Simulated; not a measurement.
# A low-energy model for TiCl3 (honeycomb trihalide sheet): bands, U and J, part 2 of 2

Aim: U, U′ and J for the Ti t2g shell of TiCl3 (honeycomb trihalide sheet).

Non-magnetic PBE, then constrained RPA, plane waves, PAW.

So far: The starting structure; PBE bands and orbital weights.

## 3. Constrained RPA: Ti t2g, bands v1 to c5, 6×6×1 mesh, medium accuracy

Constrained RPA screens the interaction with every transition except those inside the target bands, which a later many-body model would treat itself.

This step: constrained RPA on PBE, plane waves, PAW.

File input.yaml:

```yaml
crystal:
  lattice:
    - [4.92427176, -2.46213588, 2.46213588]
    - [-2.46213588, -2.46213588, -4.92427176]
    - [16.91590101, 16.91590101, -16.91590101]
  atoms:
    - { symbol: Ti, position: [0.3333333333, 0.6666666667, 0.3199677807] }
    - { symbol: Ti, position: [0.6666666667, 0.3333333333, 0.3199677807] }
    - { symbol: Cl, position: [0.3491066203, 0.0, 0.3682634666] }
    - { symbol: Cl, position: [0.0, 0.3491066203, 0.3682634666] }
    - { symbol: Cl, position: [0.6508933797, 0.6508933797, 0.3682634666] }
    - { symbol: Cl, position: [0.6508933797, 0.0, 0.2716720948] }
    - { symbol: Cl, position: [0.0, 0.6508933797, 0.2716720948] }
    - { symbol: Cl, position: [0.3491066203, 0.3491066203, 0.2716720948] }
  periodic: [true, true, false]
kpoints:
  mp_grid: { grid: [6, 6, 1] }
hamiltonian:
  xc: pbe
scf:
  occupations: { method: gaussian, width: 0.08 }
  n_extra_bands: 24
  max_iter: 150
  lower_state_search: "off"
output:
  crpa:
    kmesh: [6, 6, 1]
    target_bands: [v1, c5]
    projections: [{ species: Ti, l: d, shell: 3, orbitals: [dxz, dyz, dxy] }]
  local_orbitals:
    kmesh: [12, 12, 1]
    orbitals: [{ species: Ti, l: d, shell: 3, orbitals: [dxz, dyz, dxy] }]
    window: { bands: [v1, c5] }
    seedname: lo
```

The run is started by

```bash
dft run input.yaml --threads 4 --pin off --max-ram 14745MiB --backend cpu --events-out ev --progress --plain --runs-dir out
```

Numbers of over 12 decimals in the logs are rounded to 6 here.

The log of the run:

```text
[...]
Crystal: 8 atoms, lattice volume = 922.915 Å³
Basis set: ecut = 420 eV, 17959 PW (Γ)
Bands: 57, of which v1, the nominal top of the filled ones, is band 33 counted from 1 (32 counted from 0)
Symmetry: 12 space group operations
[...]
k-points: 7 of 36
[...]
SCF iter   1: F=—  HF=-11488.854670 eV  |F-HF|=—  |Δ(HF+E_count)|=         —  Δρ=1.12e-3  dr2=7.71e-3  ethr=1.77e-3  ⟨swp⟩=11.3  Hψ=2669  notcnv=0  defer=39
[...]
SCF iter   8: F=-11488.855649 eV  HF=-11488.855649 eV  |F-HF|=5.36e-8  |Δ(HF+E_count)|=   9.53e-7  Δρ=1.91e-6  dr2=3.52e-8  ethr=1.52e-10  ⟨swp⟩=25.7  Hψ=2981  notcnv=0
SCF 1 converged in 8 iterations: F = -11488.855649 eV  dr2 = 3.52e-8
[...]
NSCF: frozen V_eff on 22 k-points
[...]
cRPA screening: q 1/36
cRPA screening: q 2/36
cRPA screening: q 6/36 (q-point 3)
cRPA screening: q 10/36 (q-point 4)
cRPA screening: q 12/36 (q-point 8)
cRPA screening: q 14/36 (q-point 9)
cRPA screening: q 18/36 (q-point 10)
cRPA screening: q 22/36 (q-point 11)
cRPA screening: q 26/36 (q-point 12)
cRPA screening: q 28/36 (q-point 15)
cRPA screening: q 30/36 (q-point 16)
cRPA screening: q 34/36 (q-point 17)
cRPA screening: q 36/36 (q-point 22)
SCF converged after 8 iterations
Free energy (F): -11488.855649 eV
[...]
Internal energy: -11488.807842 eV  (E = F + TS)
E sigma→0 (E₀):  -11488.831745 eV
Entropy (-TS):   -0.047807 eV (-5.976 meV/atom)
Fermi energy:    -4.989994 eV
[...]
--- Band table (eV; the first three rows and the last of 7) ---
  k-point 0: bands = [... 29 lower, -8.2301, -7.8993, -7.8993, -4.8017, -4.8017, -4.6990, -4.5846, -4.4672, ... 20 higher]
  k-point 1: bands = [... 29 lower, -8.2418, -8.2135, -7.9753, -4.8753, -4.7767, -4.7732, -4.4939, -4.4744, ... 20 higher]
  k-point 2: bands = [... 29 lower, -8.3331, -8.2401, -8.0446, -4.9981, -4.9603, -4.7257, -4.5600, -4.3516, ... 20 higher]
  k-point 6: bands = [... 29 lower, -8.4792, -8.2165, -8.2165, -5.0707, -5.0707, -4.8677, -4.5629, -4.2520, ... 20 higher]
  the weakly bound empty levels are not read free of the cell's end (no_gap_told)
--- cRPA (band scheme, projected local orbitals): target bands 33..38 (1-based), 6 Wannier function(s), 6×6×1 mesh, 76 bands' worth read of 81 solved, ecut_chi 136.0 eV, v(q+G=0) probe_charge, pair densities all_electron ---
  bands read: the sum over 76 bands ends inside a degenerate multiplet in 2 slots, whose members it reads at an even weight; the widest, k=14: bands 76 to 77 (counted from 1) at 1/2 each
  χ-basis size per q: N_G = 3319..3332
  window electrons = 2.0000, filled by tetrahedron_uncorrected; constrained ε̄⁻¹(q = 0, 0) head = 0.771468; min gauge Gram eig = 0.7824
  Kanamori averages over each shell's own Wannier functions (sites counted from 0, functions from 1):
  Each shell's averages of U are screened by what lies outside the whole window alone: parameters of one model of all the shells.
    Site 0, 3D, 3 of 5 d orbitals (Wannier functions 1, 2, 3; wannier90's mr 2, 3, 5):
      screened: U = 4.8045 eV, U' = 3.9768 eV, J = 0.3947 eV
      screened, to within: U = 1.7e-2 eV, U' = 1.7e-2 eV, J = 6.2e-4 eV
      bare: V = 14.8911 eV, V' = 13.8020 eV, J = 0.5260 eV
    Site 1, 3D, 3 of 5 d orbitals (Wannier functions 4, 5, 6; wannier90's mr 2, 3, 5):
      screened: U = 4.8045 eV, U' = 3.9768 eV, J = 0.3947 eV
      screened, to within: U = 1.7e-2 eV, U' = 1.7e-2 eV, J = 6.2e-4 eV
      bare: V = 14.8911 eV, V' = 13.8020 eV, J = 0.5260 eV
  Hermiticity witness max|P − P†| over intra, direct and exchange elements: 1.60e-14 eV (screened), 4.01e-17 eV (bare)
  Reality witness max|Im| over intra, direct and exchange elements: 1.90e-16 eV (screened), 3.87e-16 eV (bare)
```

The job ended after 22 min (4 threads of Arm Neoverse V2, shared host; peak memory 5.6 GiB).

This step gave:

```
U                                                 : 4.804 eV
U prime (inter-orbital)                           : 3.977 eV
J                                                 : 0.3947 eV
bare V                                            : 14.89 eV
bare J                                            : 0.5260 eV
stated bound on U                                 : 0.01656 eV
U over bare V                                     : 0.3226
electrons in the window                           : 2.000
head of the constrained inverse dielectric matrix : 0.7715
least eigenvalue of the projection's overlap      : 0.7824
target functions                                  : 6
bands in the sums                                 : 76
r.m.s. miss of the model bands                    : 2.05e-6 eV
width of the target bands                         : 0.8672 eV
weight of the projected orbitals in the window    : 0.8717
```

On the Ti t2g shell, screening brings the on-site interaction from 14.9 eV down to U = 4.80 eV.

Kanamori averages over each shell's functions. Crpa shells, by row:

```
site  element  shell  orbitals  U (eV)  U' (eV)  J (eV)  bare V (eV)  bare V' (eV)  bare J (eV)  bound on U (eV)
   1       Ti     3D         3   4.804    3.977  0.3947        14.89          13.8        0.526          0.01656
   2       Ti     3D         3   4.804    3.977  0.3947        14.89          13.8        0.526          0.01656
```

Density-density elements U_iijj, eV. U matrix, by row:

```
orbital  Ti1 dxz  Ti1 dyz  Ti1 dxy  Ti2 dxz  Ti2 dyz  Ti2 dxy
Ti1 dxz    4.804    3.977    3.977     2.15    2.061    2.061
Ti1 dyz    3.977    4.804    3.977    2.061    1.969    1.993
Ti1 dxy    3.977    3.977    4.804    2.061    1.993    1.969
Ti2 dxz     2.15    2.061    2.061    4.804    3.977    3.977
Ti2 dyz    2.061    1.969    1.993    3.977    4.804    3.977
Ti2 dxy    2.061    1.993    1.969    3.977    3.977    4.804
```

Exchange elements U_ijji, eV. J matrix, by row:

```
orbital  Ti1 dxz  Ti1 dyz  Ti1 dxy  Ti2 dxz  Ti2 dyz  Ti2 dxy
Ti1 dxz        -    0.395    0.395    0.026    0.007    0.007
Ti1 dyz    0.395        -    0.395    0.007    0.001    0.005
Ti1 dxy    0.395    0.395        -    0.007    0.005    0.001
Ti2 dxz    0.026    0.007    0.007        -    0.395    0.395
Ti2 dyz    0.007    0.001    0.005    0.395        -    0.395
Ti2 dxy    0.007    0.005    0.001    0.395    0.395        -
```

Projected local orbitals of the target window. The electronic bands at the labelled points (eV, zero at the Fermi level; # counts the bands kept):

```
  point     #1     #2    #3    #4    #5    #6
      Γ   0.19   0.19  0.29  0.41  0.52  0.52
halfway   0.06   0.12  0.24  0.47  0.59  0.63
      M  -0.11  -0.03  0.29  0.38  0.67  0.75
halfway  -0.09  -0.06  0.20  0.41  0.71  0.75
      K  -0.08  -0.08  0.12  0.43  0.74  0.74
halfway   0.06   0.06  0.23  0.45  0.63  0.65
      Γ   0.19   0.19  0.29  0.41  0.52  0.52
```

The same for Kohn-Sham, solved directly:

```
point     #1     #2    #3    #4    #5    #6
    Γ   0.19   0.19  0.29  0.41  0.52  0.52
    M  -0.11  -0.03  0.29  0.38  0.67  0.75
    K  -0.08  -0.08  0.12  0.43  0.74  0.74
    Γ   0.19   0.19  0.29  0.41  0.52  0.52
```

The first set of electronic bands as a text plot (rows in eV):

```
    0.7 |               ***********************
    0.7 |             **       *****           ***
    0.7 |           ***********                   ****
    0.6 |         ****                              *****
    0.6 |       ****                                  *****
    0.6 |   ******                                         **
    0.5 |*******                                         ********
    0.5 |     ******                                  *******
    0.4 |   **      **                         *******
    0.4 |***          ****      ***************              ****
    0.4 |                 ******
    0.3 |
    0.3 |***              *****                                 *
    0.3 |   **      ******     ***                         *****
    0.2 |     ******              *                 *******
    0.2 |*****  **                 **          *****       ******
    0.2 |   **                       *       **          ****
    0.1 |     **  **                  *******         *****
    0.1 |       **                                    ***
    0.0 |         ****                              **
    0.0 |           ****                          **
    0.0 |             **********               ***
   -0.1 |               **      *********  *******
   -0.1 |                 *******************
         Γ                   M           K                      Γ
```

Onsite levels, by row:

```
orbital  level less Fermi level (eV)
Ti1 dxz                       0.3356
Ti1 dyz                       0.3356
Ti1 dxy                       0.3356
Ti2 dxz                       0.3356
Ti2 dyz                       0.3356
Ti2 dxy                       0.3356
```

Largest distinct elements between sites. Hoppings, by row:

```
   from       to     cell  distance (Å)   t (eV)
Ti1 dxy  Ti2 dxy   -1 0 0         3.482  -0.2268
Ti1 dyz  Ti2 dxz   -1 0 0         3.482   0.0762
Ti2 dyz  Ti1 dyz    1 0 0         3.482   0.0705
Ti2 dxz  Ti1 dxz   1 -1 0         6.964  -0.0315
Ti1 dxz  Ti2 dxy    0 0 0         3.482   0.0244
Ti1 dyz  Ti1 dxy  -1 -1 0         6.031   0.0119
Ti1 dyz  Ti1 dyz  -1 -1 0         6.031   0.0069
Ti2 dxy  Ti2 dxy  -2 -1 0         10.45  -0.0054
Ti1 dxy  Ti2 dyz   -2 0 0         9.212  -0.0051
Ti2 dxz  Ti1 dxy    1 1 0         6.964   0.0048
Ti1 dxz  Ti2 dyz  -1 -1 0         6.964   0.0043
Ti1 dxy  Ti1 dxy   0 -1 0         6.031   0.0021
```

## 4. Summary of results

| Item | Value |
| --- | --- |
| Ti t2g | U 4.80 eV, U′ 3.98 eV, J 0.39 eV, bare V 14.9 eV |
| method | constrained RPA on non-magnetic PBE, 6×6×1 mesh, static; search for lower states off |

What this shows: For Ti t2g, screening cuts the on-site interaction from 14.89 eV to 4.80 eV (32 %), while J goes only from 0.53 eV to 0.39 eV: the monopole is screened far more than the multipoles. U − 2J differs from U′ by +0.04 eV, so the Kanamori relation holds well. U is 5.5 times the width of the target bands. The parent state is non-magnetic and the interaction static (zero frequency); U depends on the window and the orbitals, so it belongs to this model alone. The bands cross the Fermi level under this constraint, which need not be the crystal's state: magnetic order, correlation or a lattice distortion may open a gap.

[Paths, hosts, dates, memory and timing lines, banners, echoed tables and standing remarks are left out of the program output.]

[Logs are printed without paths, hosts, clocks, repeated set-up lines and the standing remarks that a program may print on its own settings, such as how far it seeks lower states.]

[Runs of the session that timed out or met a known fault of the program may be left out.]

[Hosts, paths, dates, database ids (printed as entryN), source tags and the programs' standing remarks are cut or masked in the printed files.]
